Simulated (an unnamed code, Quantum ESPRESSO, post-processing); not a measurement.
# W(110), 4 layers, one monolayer of O on longbridge sites against a metal electrode, part 4 of 5

How does the Fermi level of W(110), 4 layers, one monolayer of O on longbridge sites move as charge is added against a counter-electrode?

Quantum ESPRESSO 7.5; plane-wave DFT, PBE, GBRV ultrasoft pseudopotentials; geometry by the unnamed code with PAW datasets.

So far. Step 8 (Self-consistent run: charge 0.0424 e): The electrode's potential over the Fermi level goes from 8.382 to 10.945 eV, the far face's from 4.877 to 4.871 eV. Step 8 (Self-consistent run: charge 0.0424 e): Gauss's law asks for a slope of 180.95 q/A = 1.087 eV/Å in the gap; the run gives 1.088.

### 9. Potential against charge, and the capacitance

Numbers from this step:

```
mean capacitance (straight-line fit) : 1.887 μF/cm²
effective gap ε₀/C                   : 4.691 Å
```

The electrode's potential less the Fermi level by charge of the slab:

```tsv
charge of the slab (1e13 e/cm²)	electrode's potential less the Fermi level (eV)
-3.00	3.30
-1.50	4.56
0.00	5.83
1.50	7.10
3.00	8.38
6.00	10.9
```

Table of differential capacitance by charge of the slab:

```tsv
charge of the slab (1e13 e/cm²)	differential capacitance (μF/cm²)
-2.25	1.90
-0.75	1.90
0.75	1.89
2.25	1.88
4.50	1.88
```

### 10. Ground state: constant Fermi level -4.5 eV

GC-SCF turns the question round: the Fermi level is set (gcscf_mu, against the electrode) and the charge is found.

mu0.in reads:

```
&control
  prefix = 'mu0'
  outdir = './out'
  pseudo_dir = './pseudo'
  calculation = 'scf'
  tprnfor = .true.
/
&system
  ibrav = 0
  nat = 5
  ntyp = 2
  ecutwfc = 40
  ecutrho = 200
  occupations = 'smearing'
  smearing = 'mv'
  degauss = 0.02
  assume_isolated = 'esm'
  esm_bc = 'bc3'
  lgcscf = .true.
  gcscf_mu = -4.5
  gcscf_conv_thr = 0.001
/
&electrons
  conv_thr = 1e-09
  mixing_beta = 0.2
  electron_maxstep = 160
  mixing_mode = 'TF'
  diagonalization = 'rmm-davidson'
  diago_rmm_conv = .false.
  diago_full_acc = .true.
/
ATOMIC_SPECIES
  W   183.8400  w_pbe_v1.2.uspp.F.UPF
  O   15.9990  o_pbe_v1.2.uspp.F.UPF
CELL_PARAMETERS angstrom
  2.23445742850000 -1.58000000000000 0.00000000000000
  2.23445742850000 1.58000000000000 0.00000000000000
  0.00000000000000 0.00000000000000 24.70337228560000
ATOMIC_POSITIONS crystal
  W   0.000000000000 0.000000000000 -0.033558532258
  W   0.500000000000 0.500000000000 0.056892981942
  W   -0.000000000000 0.000000000000 0.149203240798
  W   0.500000000000 0.500000000000 0.242195957821
  O   0.000000000000 -0.000000000000 0.290859435410
K_POINTS automatic
  10 10 1 0 0 0
```

Command:

```bash
> OMP_NUM_THREADS=1 mpirun -n 2 pw.x -nk 2 -in mu0.in > mu0.out
```

The log of the run:

```text
[banner, memory and clock lines left out]
Program PWSCF v.7.5 starts
[citation notice left out]

[...]
Message from routine iosys:
[...]
Message from routine setup:
[...]
bravais-lattice index     =            0
     lattice parameter (alat)  =       5.1715  a.u.
     unit-cell volume          =    1177.0963 (a.u.)^3
     number of atoms/cell      =            5
     number of atomic types    =            2
     number of electrons       =        62.00
     number of Kohn-Sham states=           37
     kinetic-energy cutoff     =      40.0000  Ry
     charge density cutoff     =     200.0000  Ry
     scf convergence threshold =      1.0E-09
     mixing beta               =       0.2000
     number of iterations used =            8  TF        mixing
     Exchange-correlation= SLA  PW   PBE  PBE
                           (   1   4   3   4   0   0   0)

     Effective Screening Medium Method
     Boundary Conditions: Vacuum-Slab-Metal
     total charge in unit cell        =   0.0000
     grid points for fit at edges     =        4

     >>>>> Grand-Canonical SCF is activated <<<<<
     Initial Total Charge  =     0.000000 e
     Target Fermi Energy   =    -4.500000 eV
     Thr. of Fermi Energy  =     0.001000 eV
     Wave-shift of Kerker  =     0.400000 bohr^-1
     Wave-shift of Hartree =     1.500000 bohr^-1
     Mixing Rate of Fermi  =     0.050000

[...]
PseudoPot. # 1 for W  read from file:
     ./pseudo/w_pbe_v1.2.uspp.F.UPF
     Pseudo is Ultrasoft + core correction, Zval = 14.0
     Generated by new atomic code, or converted to UPF format
     Using radial grid of  923 points,  8 beta functions with:
                l(1) =   0
                l(2) =   0
                l(3) =   0
                l(4) =   1
                l(5) =   1
                l(6) =   2
                l(7) =   2
                l(8) =   3
     Q(r) pseudized with  6 coefficients,  rinner =    1.350   1.350   1.350
                                                       1.350   1.350   1.350
                                                       1.350

     PseudoPot. # 2 for O  read from file:
     ./pseudo/o_pbe_v1.2.uspp.F.UPF
     Pseudo is Ultrasoft + core correction, Zval =  6.0
     Generated by new atomic code, or converted to UPF format
     Using radial grid of  737 points,  5 beta functions with:
                l(1) =   0
                l(2) =   0
                l(3) =   1
                l(4) =   1
                l(5) =   2
     Q(r) pseudized with  8 coefficients,  rinner =    0.900   0.900   0.900
                                                       0.900   0.900

     atomic species   valence    mass     pseudopotential
     W                14.00   183.84000     W ( 1.00)
     O                 6.00    15.99900     O ( 1.00)

      4 Sym. Ops. (no inversion) found

[...]
number of k points=    31  Marzari-Vanderbilt smearing, width (Ry)=  0.0200
[...]
Dense  grid:    56249 G-vectors     FFT dimensions: (  24,  24, 216)

     Smooth grid:    40183 G-vectors     FFT dimensions: (  24,  24, 192)

     Initial potential from superposition of free atoms

     starting charge      61.5986, renormalised to      62.0000

     negative rho (up, down):  2.565E-01 0.000E+00
     Starting wfcs are   56 randomized atomic wfcs

     Self-consistent Calculation

     iteration #  1     ecut=    40.00 Ry     beta= 0.20
     Davidson diagonalization with overlap
     ethr =  1.00E-05,  avg # of iterations = 34.0

     negative rho (up, down):  2.570E-01 0.000E+00

     total energy              =    -667.81314868 Ry
     estimated scf accuracy    <       0.49346593 Ry

     total charge of GC-SCF    =      -0.01796702 e
     the Fermi energy          =      -9.31843765 eV
                        (error :       4.81843765 eV)

     iteration #  2     ecut=    40.00 Ry     beta= 0.20
[...]
negative rho (up, down):  2.570E-01 0.000E+00

[...]
total energy              =    -668.30948201 Ry
     estimated scf accuracy    <       0.83914133 Ry

     total charge of GC-SCF    =      -0.01556245 e
     the Fermi energy          =      -2.54018374 eV
                        (error :       1.95981626 eV)

     iteration #  3     ecut=    40.00 Ry     beta= 0.20
     RMM-DIIS diagonalization
     c_bands:  2 eigenvalues not converged
     c_bands:  3 eigenvalues not converged
     c_bands:  3 eigenvalues not converged
     c_bands:  4 eigenvalues not converged
     c_bands:  2 eigenvalues not converged
     c_bands:  2 eigenvalues not converged
     c_bands:  4 eigenvalues not converged
     c_bands:  4 eigenvalues not converged
     c_bands:  4 eigenvalues not converged
     c_bands:  3 eigenvalues not converged
     c_bands:  1 eigenvalues not converged
     c_bands:  2 eigenvalues not converged
     c_bands:  4 eigenvalues not converged
     c_bands:  4 eigenvalues not converged
     c_bands:  4 eigenvalues not converged
     c_bands:  3 eigenvalues not converged
[...]
negative rho (up, down):  2.570E-01 0.000E+00

[...]
total energy              =    -668.73994739 Ry
     estimated scf accuracy    <       0.13164167 Ry

     total charge of GC-SCF    =      -0.01662551 e
     the Fermi energy          =      -4.84131808 eV
                        (error :       0.34131808 eV)

     iteration #  4     ecut=    40.00 Ry     beta= 0.20
     RMM-DIIS diagonalization
     c_bands:  2 eigenvalues not converged
     c_bands:  2 eigenvalues not converged
     c_bands:  1 eigenvalues not converged
     c_bands:  4 eigenvalues not converged
     c_bands:  2 eigenvalues not converged
     c_bands:  1 eigenvalues not converged
     c_bands:  2 eigenvalues not converged
     c_bands:  2 eigenvalues not converged
     c_bands:  1 eigenvalues not converged
     c_bands:  1 eigenvalues not converged
     c_bands:  2 eigenvalues not converged
     c_bands:  1 eigenvalues not converged
     c_bands:  2 eigenvalues not converged
     c_bands:  1 eigenvalues not converged
     c_bands:  3 eigenvalues not converged
[...]
negative rho (up, down):  2.583E-01 0.000E+00

[...]
total energy              =    -668.72055160 Ry
     estimated scf accuracy    <       0.05596370 Ry

     total charge of GC-SCF    =      -0.01786128 e
     the Fermi energy          =      -4.86179771 eV
                        (error :       0.36179771 eV)

     iteration #  5     ecut=    40.00 Ry     beta= 0.20
[...]
negative rho (up, down):  2.627E-01 0.000E+00

[...]
total energy              =    -668.69992912 Ry
     estimated scf accuracy    <       0.02304693 Ry

     total charge of GC-SCF    =      -0.01860359 e
     the Fermi energy          =      -4.47776516 eV
                        (error :       0.02223484 eV)

     iteration #  6     ecut=    40.00 Ry     beta= 0.20
     RMM-DIIS diagonalization
[...]
negative rho (up, down):  2.637E-01 0.000E+00

[...]
total energy              =    -668.71032125 Ry
     estimated scf accuracy    <       0.00235530 Ry

     total charge of GC-SCF    =      -0.01712217 e
     the Fermi energy          =      -4.19755772 eV
                        (error :       0.30244228 eV)

[...]
iteration # 30     ecut=    40.00 Ry     beta= 0.20
[...]
c_bands:  1 eigenvalues not converged
[...]
negative rho (up, down):  2.663E-01 0.000E+00

[...]
total energy              =    -668.71058560 Ry
     estimated scf accuracy    <          2.4E-09 Ry

     total charge of GC-SCF    =      -0.01110822 e
     the Fermi energy          =      -4.50035483 eV
                        (error :       0.00035483 eV)

     iteration # 31     ecut=    40.00 Ry     beta= 0.20
     RMM-DIIS diagonalization
[...]
negative rho (up, down):  2.663E-01 0.000E+00

[...]
total energy              =    -668.71066360 Ry
     estimated scf accuracy    <          1.7E-09 Ry

     total charge of GC-SCF    =      -0.01110834 e
     the Fermi energy          =      -4.50044172 eV
                        (error :       0.00044172 eV)

     iteration # 32     ecut=    40.00 Ry     beta= 0.20
     RMM-DIIS diagonalization
[...]
negative rho (up, down):  2.664E-01 0.000E+00

[...]
total energy              =    -668.71070054 Ry
     estimated scf accuracy    <          1.2E-09 Ry

     total charge of GC-SCF    =      -0.01110413 e
     the Fermi energy          =      -4.50033269 eV
                        (error :       0.00033269 eV)

     iteration # 33     ecut=    40.00 Ry     beta= 0.20
     RMM-DIIS diagonalization
[...]
negative rho (up, down):  2.663E-01 0.000E+00

[...]
End of self-consistent calculation

          k = 0.0000 0.0000 0.0000 (  5003 PWs)   bands (ev):

   -79.6474 -78.7489 -78.6870 -78.5256 -44.0336 -43.5945 -43.3580 -43.1867
   -42.8882 -42.6493 -42.4888 -42.4708 -42.3679 -42.3636 -42.2253 -42.0585
   -24.6411 -13.5790 -12.4489 -11.6286 -10.6664 -10.0624  -8.2226  -7.7312
    -7.6363  -7.3676  -6.7848  -6.1811  -6.0597  -5.9955  -5.8245  -4.8998
    -4.4347  -3.0349  -2.9003  -2.7161  -2.5777

          k = 0.0612 0.0866 0.0000 (  4991 PWs)   bands (ev):

   -79.6406 -78.7408 -78.6816 -78.5197 -44.0142 -43.6605 -43.3331 -43.2357
   -42.9107 -42.6726 -42.5611 -42.4675 -42.4149 -42.3996 -42.2707 -42.1005
   -24.5579 -13.2667 -12.1851 -11.3355 -10.3273 -10.1654  -8.6983  -7.7609
    -7.4915  -7.0890  -6.5975  -6.4026  -6.1906  -6.0689  -5.6283  -4.9711
    -4.5796  -3.3278  -2.9178  -2.8828  -2.6136

[...]
the Fermi energy is    -4.5003 ev

!    total energy              =    -668.71092427 Ry
     estimated scf accuracy    <          9.5E-10 Ry

!    total charge of GC-SCF    =      -0.01115238 e
     smearing contrib. (-TS)   =      -0.00113354 Ry
     internal energy E=F+TS    =    -668.70979073 Ry

     The total energy is F=E-TS. E is the sum of the following terms:
     one-electron contribution =  -55991.50925314 Ry
     hartree contribution      =   27974.81178245 Ry
     xc contribution           =    -172.11833436 Ry
     ewald contribution        =   27520.10232574 Ry
     pot.stat. contrib. (-muN) =       0.00368858 Ry

     convergence has been achieved in  33 iterations

     negative rho (up, down):  2.663E-01 0.000E+00

     Forces acting on atoms (cartesian axes, Ry/au):

     atom    1 type  1   force =     0.00000000    0.00000000    0.02129033
     atom    2 type  1   force =     0.00000000    0.00000000   -0.02163006
     atom    3 type  1   force =     0.00000000    0.00000000    0.00008108
     atom    4 type  1   force =     0.00000000    0.00000000   -0.00934168
     atom    5 type  2   force =     0.00000000    0.00000000    0.00960933

     Total force =     0.033178     Total SCF correction =     0.000382

[...]
```

Numbers from this step:

```
Fermi energy                                                   : -4.500 eV
charge found by GC-SCF                                         : -0.01115 e
vacuum line at the lower end of the cell, over the Fermi level : 4.887 eV
slope of the potential above                                   : -0.2860 eV/Å
vacuum line at the upper end of the cell, over the Fermi level : 4.500 eV
```

The potential energy, planar mean oscillates, so the rows of the table below give means over windows of 2.29 Å about each position, cut where the curve ends. Its maxima inside the range that stand out by 2 % of the span (Å: eV): 0.2: -2.83, 2.5: -2.50, 4.8: -2.36, 8.8: 5.44. Its minima: -0.8: -15.3, 1.4: -15.8, 3.7: -15.8, 6.1: -16.7.

Electrostatic potential energy of an electron; zero at the Fermi level. Potential energy, planar mean against z; means over each step:

```tsv
z (Å)	potential energy, planar mean (eV)
-11.21	4.89
-8.91	4.89
-6.62	4.89
-4.33	4.84
-2.04	-2.06
0.25	-9.70
2.54	-9.56
4.83	-9.66
7.12	-7.15
9.41	5.28
11.70	4.77
```

Gauss's law asks for a slope of 180.95 q/A = -0.286 eV/Å in the gap; the run gives -0.286.

### 11. Self-consistent run: constant Fermi level -4.0 eV

mu1.in is the input of step 10 with these lines changed:

```diff
@@ -1,3 +1,3 @@
 &control
-  prefix = 'mu0'
+  prefix = 'mu1'
   outdir = './out'
@@ -19,3 +19,3 @@
   lgcscf = .true.
-  gcscf_mu = -4.5
+  gcscf_mu = -4.0
   gcscf_conv_thr = 0.001
```

Command:

```bash
> OMP_NUM_THREADS=1 mpirun -n 2 pw.x -nk 2 -in mu1.in > mu1.out
```

The log of the run:

```text
[banner, memory and clock lines left out]
Program PWSCF v.7.5 starts
[...]
Message from routine iosys:
[...]
Message from routine setup:
[...]
number of electrons       =        62.00
     number of Kohn-Sham states=           37
     kinetic-energy cutoff     =      40.0000  Ry
     charge density cutoff     =     200.0000  Ry
[...]
number of k points=    31  Marzari-Vanderbilt smearing, width (Ry)=  0.0200
[...]
Dense  grid:    56249 G-vectors     FFT dimensions: (  24,  24, 216)
[...]
negative rho (up, down):  2.565E-01 0.000E+00
     Starting wfcs are   56 randomized atomic wfcs
[...]
negative rho (up, down):  2.571E-01 0.000E+00
[...]
estimated scf accuracy    <       0.49406535 Ry
[...]
the Fermi energy          =      -9.29343765 eV
[...]
negative rho (up, down):  2.570E-01 0.000E+00
[...]
estimated scf accuracy    <       0.88458587 Ry
[...]
the Fermi energy          =      -2.14736063 eV
[...]
negative rho (up, down):  2.571E-01 0.000E+00
[...]
estimated scf accuracy    <       0.13321959 Ry
[...]
the Fermi energy          =      -4.43197260 eV
[...]
negative rho (up, down):  2.584E-01 0.000E+00
[...]
estimated scf accuracy    <       0.05804942 Ry
[...]
the Fermi energy          =      -4.43929991 eV
[...]
negative rho (up, down):  2.624E-01 0.000E+00
[...]
estimated scf accuracy    <       0.02379993 Ry
[...]
the Fermi energy          =      -4.01946885 eV
[...]
negative rho (up, down):  2.636E-01 0.000E+00
[...]
estimated scf accuracy    <       0.00217617 Ry
[...]
the Fermi energy          =      -3.70747864 eV
[...]
negative rho (up, down):  2.648E-01 0.000E+00
[...]
estimated scf accuracy    <       0.00099749 Ry
[...]
the Fermi energy          =      -4.01730872 eV
[...]
negative rho (up, down):  2.665E-01 0.000E+00
[...]
estimated scf accuracy    <       0.00037147 Ry
[...]
the Fermi energy          =      -3.83200762 eV
[...]
negative rho (up, down):  2.665E-01 0.000E+00
[...]
estimated scf accuracy    <       0.00005846 Ry
[...]
the Fermi energy          =      -3.94364149 eV
[...]
negative rho (up, down):  2.662E-01 0.000E+00
[...]
estimated scf accuracy    <       0.00002916 Ry
[...]
the Fermi energy          =      -3.97213372 eV
[...]
negative rho (up, down):  2.658E-01 0.000E+00
[...]
estimated scf accuracy    <       0.00001641 Ry
[...]
the Fermi energy          =      -3.95901659 eV
[...]
negative rho (up, down):  2.655E-01 0.000E+00
[...]
estimated scf accuracy    <       0.00000837 Ry
[...]
the Fermi energy          =      -3.97246863 eV
[...]
negative rho (up, down):  2.657E-01 0.000E+00
[...]
estimated scf accuracy    <       0.00000372 Ry
[...]
the Fermi energy          =      -3.97539160 eV
[...]
negative rho (up, down):  2.657E-01 0.000E+00
[...]
estimated scf accuracy    <       0.00000607 Ry
[...]
the Fermi energy          =      -3.98373858 eV
[...]
negative rho (up, down):  2.658E-01 0.000E+00
[...]
estimated scf accuracy    <       0.00000152 Ry
[...]
the Fermi energy          =      -3.98791508 eV
[...]
negative rho (up, down):  2.657E-01 0.000E+00
[...]
estimated scf accuracy    <       0.00000076 Ry
[...]
the Fermi energy          =      -3.98872764 eV
[...]
negative rho (up, down):  2.657E-01 0.000E+00
[...]
estimated scf accuracy    <       0.00000049 Ry
[...]
the Fermi energy          =      -3.98846184 eV
[...]
negative rho (up, down):  2.657E-01 0.000E+00
[...]
estimated scf accuracy    <       0.00000037 Ry
[...]
the Fermi energy          =      -3.98982902 eV
[...]
negative rho (up, down):  2.657E-01 0.000E+00
[...]
estimated scf accuracy    <       0.00000017 Ry
[...]
the Fermi energy          =      -3.99093069 eV
[...]
negative rho (up, down):  2.658E-01 0.000E+00
[...]
estimated scf accuracy    <       0.00000010 Ry
[...]
the Fermi energy          =      -3.99454502 eV
[...]
negative rho (up, down):  2.658E-01 0.000E+00
[...]
estimated scf accuracy    <       0.00000006 Ry
[...]
the Fermi energy          =      -3.99649236 eV
[...]
negative rho (up, down):  2.660E-01 0.000E+00
[...]
estimated scf accuracy    <       0.00000006 Ry
[...]
the Fermi energy          =      -3.99639607 eV
[...]
negative rho (up, down):  2.660E-01 0.000E+00
[...]
estimated scf accuracy    <       0.00000004 Ry
[...]
the Fermi energy          =      -3.99729434 eV
[...]
negative rho (up, down):  2.661E-01 0.000E+00
[...]
estimated scf accuracy    <       0.00000003 Ry
[...]
the Fermi energy          =      -3.99767019 eV
[...]
negative rho (up, down):  2.661E-01 0.000E+00
[...]
estimated scf accuracy    <       0.00000002 Ry
[...]
the Fermi energy          =      -3.99895851 eV
[...]
negative rho (up, down):  2.662E-01 0.000E+00
[...]
estimated scf accuracy    <       0.00000002 Ry
[...]
the Fermi energy          =      -3.99890046 eV
[...]
negative rho (up, down):  2.662E-01 0.000E+00
[...]
estimated scf accuracy    <       0.00000002 Ry
[...]
the Fermi energy          =      -3.99953919 eV
[...]
negative rho (up, down):  2.663E-01 0.000E+00
[...]
estimated scf accuracy    <          8.3E-09 Ry
[...]
the Fermi energy          =      -3.99991581 eV
[...]
negative rho (up, down):  2.663E-01 0.000E+00
[...]
estimated scf accuracy    <          4.1E-09 Ry
[...]
the Fermi energy          =      -3.99998115 eV
[...]
negative rho (up, down):  2.663E-01 0.000E+00
[...]
estimated scf accuracy    <          2.4E-09 Ry
[...]
the Fermi energy          =      -4.00014519 eV
[...]
negative rho (up, down):  2.663E-01 0.000E+00
[...]
estimated scf accuracy    <          1.9E-09 Ry
[...]
the Fermi energy          =      -4.00007090 eV
[...]
negative rho (up, down):  2.663E-01 0.000E+00
[...]
the Fermi energy is    -3.9998 ev
!    total energy              =    -668.71141458 Ry
     estimated scf accuracy    <          8.8E-10 Ry
!    total charge of GC-SCF    =      -0.01532019 e
     smearing contrib. (-TS)   =      -0.00112751 Ry
     internal energy E=F+TS    =    -668.71028707 Ry
[...]
one-electron contribution =  -55993.77025571 Ry
     hartree contribution      =   27977.07487481 Ry
     xc contribution           =    -172.12173596 Ry
     ewald contribution        =   27520.10232574 Ry
[...]
convergence has been achieved in  32 iterations
     negative rho (up, down):  2.663E-01 0.000E+00
[...]
Total force =     0.033903     Total SCF correction =     0.000814
[...]
```

Read from the output:

| Quantity | Value |
| --- | --- |
| Fermi energy | -4.000 eV |
| charge found by GC-SCF | -0.01532 e |
| slope of the potential above | -0.3929 eV/Å |
| vacuum line at the upper end of the cell, over the Fermi level | 4.000 eV |

Gauss's law asks for a slope of 180.95 q/A = -0.393 eV/Å in the gap; the run gives -0.393.

(Continued in part 5 of 5.)

[Logs are printed without paths, hosts, clocks, repeated set-up lines and the standing remarks that a program may print on its own settings, such as how far it seeks lower states.]

[Hosts, paths, dates, database ids (printed as entryN), source tags and the programs' standing remarks are cut or masked in the printed files.]

[Maps of the electrostatic potential energy from the unnamed code leave out the sawtooth potential of an applied field or a dipole correction, so their vacuum need not be flat; planar profiles and work functions include it.]
